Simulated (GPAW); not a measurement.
# Calculated records

STM contrast on a 8-layer slab of Cu(100). The cell holds 8 atoms: 8 Cu. Its edges and angles: a = 2.553 Å, b = 2.553 Å, c = 26.635 Å, α = 90.0°, β = 90.0°, γ = 90.0°. Vacuum lies along c. The calculation used GPAW, PAW setups; slab in vacuum (and 1 further level or step) in GPAW 26.7.0, with mode pw, cutoff 400 eV, PBE, k mesh (12, 12), fermi-dirac smearing, smearing width 0.1 eV, nbands 160, dipole on, probe 4.8 Å, height 3.5 Å, STM (-0.5, 0.5) V in one of its runs. The work function, upper and lower face is 4.554 and 4.569 eV. The dipole along the normal is 5.1e-4 e Å. The corrugation at -0.5 V is 0.0398 Å and the corrugation at 0.5 V is 0.0412 Å as printed, 0.028 Å or less without short-wave noise. It took 3 runs, 20 min in all on 1 thread of Intel Xeon 6975P-C (Granite Rapids), shared host (the runs of this entry). At 0.5 V GPAW's map carries short-wave noise, which can't be real at this height: without waves under 1.5 Å it spans 0.028 Å against 0.041 Å printed. The reading below uses the filtered value, which may still be too high. In GPAW's constant-current maps the tip height varies by under 0.05 Å at every bias shown (0.040 Å at most), which is near the numerical ripple of the maps: an s-wave tip would see an almost flat surface. Negative sample bias images filled states, positive bias empty ones. The images are of Tersoff-Hamann type: an s-wave tip, no tip-sample forces, heights closer than in a microscope. The in-plane lattice was kept as typed, which isn't the functional's own and leaves some strain; spin-orbit coupling and temperature are left out.

[Hosts, paths, dates, database ids (printed as entryN), source tags and the programs' standing remarks are cut or masked in the printed files.]
